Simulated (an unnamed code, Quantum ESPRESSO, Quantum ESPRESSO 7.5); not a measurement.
## Band edges of 2H-MoSSe, 1 layer under strain

How do the band edges of 2H-MoSSe, 1 layer move against the vacuum when the sheet is stretched?

Program: Quantum ESPRESSO 7.5. Level of theory: plane-wave DFT, PBE, GBRV ultrasoft pseudopotentials (geometry by the unnamed code with PAW datasets; geometry under PBE). Results are calculated unless marked as measured.

### Step 1. The structure

The cell holds 3 atoms: 1 Se, 1 Mo and 1 S. Cell: a = 3.250 Å, b = 3.250 Å, c = 18.393 Å, α = 90.0°, β = 90.0°, γ = 120.0°. It derives from MoSSe. Vacuum lies along c.

This sheet is a model structure: its symmetry is held, and its stability is not tested here.

### Step 2. Relaxation with the unnamed code

A relaxation in the unnamed code fixes the structure of this slab for the runs on it.

Contents of input.yaml:

```yaml
crystal:
  lattice:
    - [3.25, 0.0, 0.0]
    - [-1.625, 2.8145825623, 0.0]
    - [0.0, 0.0, 18.3930713782]
  atoms:
    - { symbol: Se, position: [0.3333333333, 0.6666666667, 0.4077622408] }
    - { symbol: Mo, position: [0.0, 0.0, 0.5060832568] }
    - { symbol: S, position: [0.3333333333, 0.6666666667, 0.5922377592] }
kpoints:
  mp_grid: { grid: [12, 12, 1] }
hamiltonian:
  xc: pbe
scf:
  occupations: { method: fermi_dirac, width: 0.05 }
  convergence: { dr2_threshold: 1.0e-08 }
efield:
  axis: 3
  dipole_correction: true
  ramp_position: 0.97
  ramp_width: 0.04
relax:
  f_tol: 0.01
  cell: { fix: [c, alpha, beta] }
output:
  write_potential: true
  write_density: true
  volumetric_format: npy
```

The run is started by

```console
$ dft run input.yaml --threads 2 --pin off --max-ram 4096MiB --backend cpu --events-out ev --progress --plain --runs-dir out
```

Numbers of over 12 decimals in the logs are rounded to 6 here.

What it wrote:

```text
Warning: relax.cell: scf.convergence.dr2_threshold = 1e-8 eV is looser than the 3e-10 eV advised for a relaxation that steers and ends on the stress (1e-10 eV for each atom of the cell: 3). What an SCF threshold leaves in a stress goes as its square root, and in the free energy as the threshold itself, and one threshold admits the most on a small cell: [figures from the program's tests cut] Set scf.convergence.dr2_threshold to 3e-10 eV or tighter. The threshold is an SCF's pass mark: one that does not reach it within its budget of iterations ends unconverged, or closes short of it on a stop that the run arms, and scf.convergence.dr2_threshold's page says what that costs each kind of run
Engine: dft, aarch64-unknown-linux-gnu
Pseudopotentials: kind: paw
Pseudopotential: Se, paw, valence charge 16, recommended cutoff 420 eV (normal), Se.paw
Pseudopotential: Mo, paw, valence charge 14, recommended cutoff 420 eV (normal), Mo.paw
Pseudopotential: S, paw, valence charge 6, recommended cutoff 420 eV (normal), S.paw
Functional definition: PBE
  parameter kappa = 0.804
  parameter beta = 0.066725
  exchange = pbe_x(kappa = kappa, mu = beta*pi^2/3)
  correlation = pbe_c(beta = beta)
Crystal: 3 atoms, lattice volume = 168.249 Å³
Basis set: ecut = 420 eV, 3337 PW (Γ), exchange–correlation on 48×48×250 points (8 copies of the dense FFT grid, shifted against one another)
Bands: 22, of which v1, the nominal top of the filled ones, is band 18 counted from 1 (17 counted from 0)
Symmetry: 6 space group operations
Space group: P3m1 (ITA 156), of the structure as read, at distance tolerance 5.5e-5 Å
k-points: 19 of 144 (time reversal used)
Non-local potential: Se, projectors of the file, l = 0: 2, l = 1: 2, l = 2: 3, l = 3: 1
Non-local potential: Mo, projectors of the file, l = 0: 3, l = 1: 2, l = 2: 2, l = 3: 1
Non-local potential: S, projectors of the file, l = 0: 2, l = 1: 2, l = 2: 2
PAW form: soft (Blöchl's): semilocal exchange-correlation on the pseudo side does not see the compensation charge
PAW one-centre angular grid: Se, 590 points (default); XC on 64 Gauss nodes
PAW one-centre angular grid: Mo, 590 points (default); XC on 64 Gauss nodes
PAW one-centre angular grid: S, 110 points (default); XC on 64 Gauss nodes
Initial density: superposition of atomic densities (neutral atoms: chi_scale 0, normalization atom), corrected by the library's trained network
Initial wavefunctions: pseudopotential atomic-orbital guess
Functional: x = pbe(κ = 0.804, μ = 0.219515), c = pbe(β = 0.066725)
SCF iter   1: F=—  HF=-11329.397144 eV  |F-HF|=—  |Δ(HF+E_count)|=         —  Δρ=4.35e-3  dr2=1.79e-1  ethr=1.77e-3  p=-0.063 e·Å  D=-6.78e-2 V/Å  ΔV_dip=1.25 eV  dr2_dipole=5.14e-2  V_vac-E_F(+/−)=5.45/4.21 eV  ⟨swp⟩=8.7  Hψ=2287  notcnv=0
efield: sawtooth ramp at fractional position 0.9700 (set: `efield.ramp_position`, or a place that a band, a saddle search or an elastic batch's reference lends), width 0.0400; the density the first Hamiltonian is built on has a dipole p = -0.063 e·Å; the dipole correction subtracts the counter field D = -6.78e-2 V/Å, which shifts the + side's vacuum level by +1.25 eV against the − side's; the planar-averaged density in the ramp window peaks in size at 4.1e-5 e/Å³
preconditioner: auto → none  [insulator: Δε(μ)=1.397 eV  Ē_g=7.530 eV  σ=0.050 eV  W_gap=1.00  n_scr=12 (ndim 8)  ℏωp=12.1 eV  f_vac=0.629  D(μ)=0.00/eV (n_scr^D=0)  ε∞_Penn≈3.6]
SCF iter   2: F=—  HF=-11329.904910 eV  |F-HF|=—  |Δ(HF+E_count)|=   5.08e-1  Δρ=1.82e-2  dr2=5.45e0  ethr=4.96e-4  p=0.092 e·Å  D=9.85e-2 V/Å  ΔV_dip=-1.81 eV  dr2_dipole=1.63e0  V_vac-E_F(+/−)=4.17/5.98 eV  ⟨swp⟩=4.6  Hψ=1067  notcnv=0  recentre
SCF iter   3: F=—  HF=-11329.384091 eV  |F-HF|=—  |Δ(HF+E_count)|=   5.21e-1  Δρ=2.19e-3  dr2=5.64e-3  ethr=4.96e-4  p=-0.043 e·Å  D=-4.65e-2 V/Å  ΔV_dip=0.86 eV  dr2_dipole=1.03e-3  V_vac-E_F(+/−)=5.29/4.44 eV  ⟨swp⟩=3.9  Hψ=832  notcnv=0
SCF iter   4: F=—  HF=-11329.388499 eV  |F-HF|=—  |Δ(HF+E_count)|=   4.41e-3  Δρ=6.82e-4  dr2=1.43e-3  ethr=1.57e-5  p=-0.040 e·Å  D=-4.32e-2 V/Å  ΔV_dip=0.79 eV  dr2_dipole=4.08e-7  V_vac-E_F(+/−)=5.21/4.41 eV  ⟨swp⟩=2.5  Hψ=877  notcnv=0
SCF iter   5: F=—  HF=-11329.388216 eV  |F-HF|=—  |Δ(HF+E_count)|=   2.83e-4  Δρ=3.75e-4  dr2=3.12e-4  ethr=3.98e-6  p=-0.040 e·Å  D=-4.35e-2 V/Å  ΔV_dip=0.80 eV  dr2_dipole=3.27e-8  V_vac-E_F(+/−)=5.25/4.45 eV  ⟨swp⟩=2.0  Hψ=551  notcnv=0
SCF iter   6: F=—  HF=-11329.388277 eV  |F-HF|=—  |Δ(HF+E_count)|=   6.07e-5  Δρ=4.18e-4  dr2=1.15e-3  ethr=8.66e-7  p=-0.040 e·Å  D=-4.26e-2 V/Å  ΔV_dip=0.78 eV  dr2_dipole=2.98e-5  V_vac-E_F(+/−)=5.22/4.44 eV  ⟨swp⟩=2.1  Hψ=667  notcnv=0  recentre
SCF iter   7: F=—  HF=-11329.388137 eV  |F-HF|=—  |Δ(HF+E_count)|=   1.40e-4  Δρ=9.24e-5  dr2=1.06e-5  ethr=8.66e-7  p=-0.040 e·Å  D=-4.35e-2 V/Å  ΔV_dip=0.80 eV  dr2_dipole=7.55e-8  V_vac-E_F(+/−)=5.25/4.45 eV  ⟨swp⟩=2.0  Hψ=548  notcnv=0
SCF iter   8: F=—  HF=-11329.388138 eV  |F-HF|=—  |Δ(HF+E_count)|=   7.67e-7  Δρ=2.03e-5  dr2=3.72e-7  ethr=2.94e-8  p=-0.040 e·Å  D=-4.35e-2 V/Å  ΔV_dip=0.80 eV  dr2_dipole=1.78e-9  V_vac-E_F(+/−)=5.25/4.45 eV  ⟨swp⟩=2.9  Hψ=817  notcnv=0
SCF iter   9: F=—  HF=-11329.388025 eV  |F-HF|=—  |Δ(HF+E_count)|=   1.12e-4  Δρ=4.63e-6  dr2=1.74e-8  ethr=1.03e-9  p=-0.040 e·Å  D=-4.35e-2 V/Å  ΔV_dip=0.80 eV  dr2_dipole=6.13e-10  V_vac-E_F(+/−)=5.25/4.45 eV  ⟨swp⟩=2.1  Hψ=559  notcnv=0
SCF iter  10: F=-11329.388025 eV  HF=-11329.388025 eV  |F-HF|=2.49e-9  |Δ(HF+E_count)|=   2.17e-8  Δρ=1.05e-6  dr2=1.32e-9  ethr=2.78e-11  p=-0.040 e·Å  D=-4.34e-2 V/Å  ΔV_dip=0.80 eV  dr2_dipole=3.20e-12  V_vac-E_F(+/−)=5.25/4.46 eV  ⟨swp⟩=9.7  Hψ=2802  notcnv=0
SCF 1 converged in 10 iterations: F = -11329.388025 eV  dr2 = 1.32e-9
  greatest PAW one-centre occupation: 1.000 electrons in one spin orbital (limit 2), on the Se atom at site 0 (counted from 0), in its partial waves of l = 2
relax step   1: F+E_penalty+E_count = -11329.38802511 eV  Δ(F+E_penalty+E_count) = +0.000e0 eV  max|allowed force component| = 1.422e0 eV/Å  Δτ_max = 0.0000 Å  P = -2.138 GPa  Ω = 168.249 Å³  fix = [c, alpha, beta]  reactions: c -3.944 GPa  (10 SCF iters, accepted)
Crystal: 3 atoms, lattice volume = 171.261 Å³
Basis set: ecut = 420 eV, 3397 PW (Γ), exchange–correlation on 48×48×250 points (8 copies of the dense FFT grid, shifted against one another)
Initial density: handed on by an earlier stage of this run
Initial wavefunctions: those handed on with the density
[...]
SCF iter   9: F=—  HF=-11329.491919 eV  |F-HF|=—  |Δ(HF+E_count)|=   7.41e-9  Δρ=3.97e-6  dr2=1.01e-8  ethr=2.83e-10  p=-0.039 e·Å  D=-4.18e-2 V/Å  ΔV_dip=0.77 eV  dr2_dipole=2.66e-10  V_vac-E_F(+/−)=5.22/4.45 eV  ⟨swp⟩=3.3  Hψ=919  notcnv=0
SCF iter  10: F=-11329.491919 eV  HF=-11329.491919 eV  |F-HF|=4.77e-10  |Δ(HF+E_count)|=  3.82e-10  Δρ=6.97e-7  dr2=7.49e-10  ethr=2.78e-11  p=-0.039 e·Å  D=-4.18e-2 V/Å  ΔV_dip=0.77 eV  dr2_dipole=1.95e-12  V_vac-E_F(+/−)=5.22/4.45 eV  ⟨swp⟩=9.0  Hψ=2697  notcnv=0
SCF 3 converged in 10 iterations: F = -11329.491919 eV  dr2 = 7.49e-10
relax step   3: F+E_penalty+E_count = -11329.49191871 eV  Δ(F+E_penalty+E_count) = -1.039e-1 eV  max|allowed force component| = 2.299e-1 eV/Å  Δτ_max = 0.0762 Å  P = -0.361 GPa  Ω = 168.506 Å³  energy of the carried Pulay correction = -1.023e-5 eV  fix = [c, alpha, beta]  reactions: c -0.608 GPa  (10 SCF iters, accepted)
[...]
relax step   4: F+E_penalty+E_count = -11329.49427801 eV  Δ(F+E_penalty+E_count) = -2.359e-3 eV  max|allowed force component| = 3.833e-2 eV/Å  Δτ_max = 0.0140 Å  P = +0.051 GPa  Ω = 168.340 Å³  energy of the carried Pulay correction = -3.618e-6 eV  fix = [c, alpha, beta]  reactions: c +0.079 GPa  (8 SCF iters, accepted)
[...]
relax step   5: F+E_penalty+E_count = -11329.49432818 eV  Δ(F+E_penalty+E_count) = -5.017e-5 eV  max|allowed force component| = 1.802e-3 eV/Å  Δτ_max = 0.0017 Å  P = -0.003 GPa  Ω = 168.386 Å³  energy of the carried Pulay correction = -5.447e-6 eV  fix = [c, alpha, beta]  reactions: c -0.003 GPa  (6 SCF iters, accepted)
Initial wavefunctions: pseudopotential atomic-orbital guess (no wavefunctions were taken with the density)
iter 1 solved again at ethr=6.03e-8 eV; its pass at ethr=3.10e-3 eV (dr2=2.17e-5 eV) is discarded
SCF iter   1: F=—  HF=-11329.493956 eV  |F-HF|=—  |Δ(HF+E_count)|=         —  Δρ=4.93e-5  dr2=9.00e-8  ethr=6.03e-8  p=-0.038 e·Å  D=-4.14e-2 V/Å  ΔV_dip=0.76 eV  dr2_dipole=3.99e-10  V_vac-E_F(+/−)=5.22/4.46 eV  ⟨swp⟩=4.9  Hψ=3933  notcnv=0
efield: sawtooth ramp at fractional position 0.9700 (set: `efield.ramp_position`, or a place that a band, a saddle search or an elastic batch's reference lends), width 0.0400; the density the first Hamiltonian is built on has a dipole p = -0.038 e·Å; the dipole correction subtracts the counter field D = -4.14e-2 V/Å, which shifts the + side's vacuum level by +0.76 eV against the − side's; the planar-averaged density in the ramp window peaks in size at 8.9e-6 e/Å³
preconditioner: auto → none  [insulator: Δε(μ)=1.554 eV  Ē_g=7.811 eV  σ=0.050 eV  W_gap=1.00  n_scr=12 (ndim 8)  ℏωp=12.1 eV  f_vac=0.638  D(μ)=0.00/eV (n_scr^D=0)  ε∞_Penn≈3.4]
SCF iter   2: F=—  HF=-11329.494148 eV  |F-HF|=—  |Δ(HF+E_count)|=   1.92e-4  Δρ=2.47e-5  dr2=3.37e-8  ethr=2.50e-10  p=-0.038 e·Å  D=-4.14e-2 V/Å  ΔV_dip=0.76 eV  dr2_dipole=2.29e-9  V_vac-E_F(+/−)=5.22/4.46 eV  ⟨swp⟩=3.1  Hψ=809  notcnv=0
SCF iter   3: F=—  HF=-11329.494304 eV  |F-HF|=—  |Δ(HF+E_count)|=   1.55e-4  Δρ=9.09e-6  dr2=3.78e-7  ethr=9.37e-11  p=-0.039 e·Å  D=-4.14e-2 V/Å  ΔV_dip=0.76 eV  dr2_dipole=8.12e-8  V_vac-E_F(+/−)=5.23/4.46 eV  ⟨swp⟩=3.3  Hψ=713  notcnv=0  recentre
SCF iter   4: F=—  HF=-11329.494331 eV  |F-HF|=—  |Δ(HF+E_count)|=   2.71e-5  Δρ=2.37e-6  dr2=4.18e-8  ethr=9.37e-11  p=-0.038 e·Å  D=-4.14e-2 V/Å  ΔV_dip=0.76 eV  dr2_dipole=9.33e-9  V_vac-E_F(+/−)=5.22/4.46 eV  ⟨swp⟩=3.0  Hψ=644  notcnv=0
SCF iter   5: F=-11329.494334 eV  HF=-11329.494332 eV  |F-HF|=1.41e-6  |Δ(HF+E_count)|=   1.34e-6  Δρ=9.33e-7  dr2=2.23e-9  ethr=2.78e-11  p=-0.038 e·Å  D=-4.14e-2 V/Å  ΔV_dip=0.76 eV  dr2_dipole=2.04e-10  V_vac-E_F(+/−)=5.22/4.46 eV  ⟨swp⟩=9.1  Hψ=2934  notcnv=0
SCF 6 converged in 5 iterations: F = -11329.494334 eV  dr2 = 2.23e-9
relax step   6: F+E_penalty+E_count = -11329.49433350 eV  Δ(F+E_penalty+E_count) = -5.322e-6 eV  max|allowed force component| = 1.822e-3 eV/Å  Δτ_max = 0.0000 Å  P = -0.003 GPa  Ω = 168.386 Å³  fix = [c, alpha, beta]  reactions: c -0.002 GPa  stress off target by 2.62e-3 GPa on what of the cell is left free  SCF on the basis re-selected at this cell (its energy is not comparable with the rows above)  (5 SCF iters)
basis re-selected at this cell: Δ(F+E_penalty+E_count) = -5.322e-6 eV, ΔP = +0.000 GPa vs the last step (what re-selecting the basis moved, of the pressure what is left beyond the Pulay correction that the steps carried, after the strain that the cell walked since its last selection, with what the two solves' SCF thresholds leave and, on support functions, any second-order correction that the steps lacked; it is no m [...]
WARN: The output density's exchange-correlation potential varies sharply where the density is thin. Do not read a vacuum level from v_tot or v_xc, or from such a field of the output density. On a cell that repeats whose density bears no net charge and no dipole along the vacuum's axis use v_es (v_loc + v_h of the components); under efield.dipole_correction with no amplitude use v_es + v_field, which holds any externa [...]
SCF converged after 5 iterations
Free energy (F): -11329.494334 eV
Harris-Foulkes:  -11329.494332 eV  (|F-HF|=1.41e-6)
Internal energy: -11329.494333 eV  (E = F + TS)
E sigma→0 (E₀):  -11329.494333 eV
Entropy (-TS):   -0.000000 eV (-0.000 meV/atom)
Fermi energy:    0.864479 eV
Dipole field:    D = -0.041350 V/Å  (p = -0.038478 e·Å, saw-weighted, corrected)
Work function:   Φ+ = 5.2243 eV   Φ− = 4.4638 eV
Levels:          The Fermi level and band energies are counted from a zero that moves with the ramp; work functions are not
--- Per-component energies (eV) ---
  E_band       = -891.441543
  E_kinetic    = 666.463092
  E_local      = -25900.064212  (includes V_loc(G=0)·N_el)
  E_nonlocal   = -424.520988
  E_hartree    = 12555.934446
  E_xc         = -385.123235
  E_vxc        = -415.061703  (∫ρ·V_xc dr)
  E_paw        = -5712.750970  (= ΣΔE_a)
  E_vpaw       = 70.199151  (= ΣTr[D̂ρ^β])
  E_aug_tail   = -0.000558  (compensation charges beyond the density's cutoff)
  E_efield     = 0.000796  (sawtooth field / dipole correction)
  E_vefield    = -0.330042  (∫n·V_field dr)
  E_ewald      = 7870.567295
  E_smearing   = -0.000000  (= −TS)
  E_closure    = 0.000000  (closes the sum)
  Σ components = -11329.494334   (vs F -11329.494334, Δ=0.00e0)
--- Forces (eV/Å), atoms counted from 1 ---
  atom   1  Se     0.00000000     0.00000000    -0.00009955
  atom   2  Mo     0.00000000     0.00000000     0.00182273
  atom   3  S      0.00000000     0.00000000    -0.00171967
  max |Σ_I F_I| component: 3.50e-6 eV/Å
--- Stress (GPa, compression-positive) ---
       -0.002620       0.000000       0.000000
        0.000000      -0.002620      -0.000000
        0.000000      -0.000000      -0.002337
  P = ⅓ Tr σ = -0.0025 GPa (-0.025 kbar)
--- Band table (eV; the first three rows and the last of 19) ---
  k-point 0: bands = [... 14 lower, -1.8236, -1.1340, -1.1340, 0.0641, 2.8641, 2.8641, 3.1869, 3.1869]
  k-point 1: bands = [... 14 lower, -2.0489, -1.2669, -1.0373, 0.0271, 2.6818, 2.8141, 2.9532, 3.1237]
  k-point 2: bands = [... 14 lower, -2.1775, -1.4944, -1.0645, -0.1774, 2.1842, 2.6216, 2.7069, 3.4191]
  k-point 18: bands = [... 14 lower, -3.3844, -2.8082, -2.0255, 0.0523, 1.6186, 2.9012, 3.3611, 4.6495]
--- Relaxed structure (5 steps of the walk, 4 accepted, 1 SCFs on fresh bases) ---
  F+E_penalty+E_count = -11329.49433350 eV   max|allowed force component| = 1.822e-3 eV/Å   (the final SCF, on the basis selected at the relaxed cell)
  cell:  # Å, volume = 168.3857 Å³
    - [3.251323, 0, 0]
    - [-1.625662, 2.815728, 0]
    - [0, 0, 18.3930713782]
  atoms:
    - { symbol: Se, position: [0.333333, 0.666667, 0.412576] }
    - { symbol: Mo, position: [-7.296225899066948e-19, -3.700743415524894e-17, 0.505212] }
    - { symbol: S, position: [0.333333, 0.666667, 0.588295] }
```

Wall time 21 s (2 threads of Arm Neoverse V1, shared host); peak memory 0.43 GiB; 41 s of CPU time.

Step by step:

| step | energy less that of the first step (eV) | largest force component (eV/Å) | pressure (GPa) | volume (Å³) |
| --- | --- | --- | --- | --- |
| 1 | 0.0000 | 1.4221 | -2.14 | 168.25 |
| 2 | 0.0598 | 2.3263 | 2.27 | 171.26 |
| 3 | -0.1039 | 0.2299 | -0.36 | 168.51 |
| 4 | -0.1063 | 0.0383 | 0.05 | 168.34 |
| 5 | -0.1063 | 0.0018 | 0.00 | 168.39 |
| 6* | -0.1063 | 0.0018 | 0.00 | 168.39 |

Relaxation steps marked * repeat the geometry before them on a plane-wave basis chosen anew for their cell, so energy and pressure can jump there. Relaxation step 2 was tried and not accepted.

| cell as run | before | after | change |
| --- | --- | --- | --- |
| a (Å) | 3.250 | 3.251 | +0.0 % |
| b (Å) | 3.250 | 3.251 | +0.0 % |

The atoms that moved most (Å, along periodic axes as changes of fractional coordinates times the final cell, across vacuum about the mean position):

| atom | dx | dy | dz | length |
| --- | --- | --- | --- | --- |
| Se1 | 0.000 | 0.000 | 0.089 | 0.089 |
| S3 | 0.000 | 0.000 | -0.073 | 0.073 |
| Mo2 | 0.000 | 0.000 | -0.016 | 0.016 |

The relaxed structure:

```
Se Mo S
1.0
     3.25132    0.00000    0.00000
    -1.62566    2.81573    0.00000
     0.00000    0.00000   18.39307
Se Mo S
1 1 1
Direct
  0.33333 0.66667 0.41258
  0.00000 0.00000 0.50521
  0.33333 0.66667 0.58830
```

Read from the output:

```
free energy                                                      : -11329.4943 eV
Fermi energy                                                     : 0.8645 eV
gap by band count                                                : 1.555 eV
symmetry operations                                              : 6
dipole along the normal                                          : -0.03848 e·Å
vacuum level at the upper face over a Fermi level inside the gap : 5.224 eV
vacuum level at the lower face over a Fermi level inside the gap : 4.464 eV
```

(Continued in part 2 of 2.)

[Logs are printed without paths, hosts, clocks, repeated set-up lines and the standing remarks that a program may print on its own settings, such as how far it seeks lower states.]

[Hosts, paths, dates, database ids (printed as entryN), source tags and the programs' standing remarks are cut or masked in the printed files.]

[Maps of the electrostatic potential energy from the unnamed code leave out the sawtooth potential of an applied field or a dipole correction, so their vacuum need not be flat; planar profiles and work functions include it.]
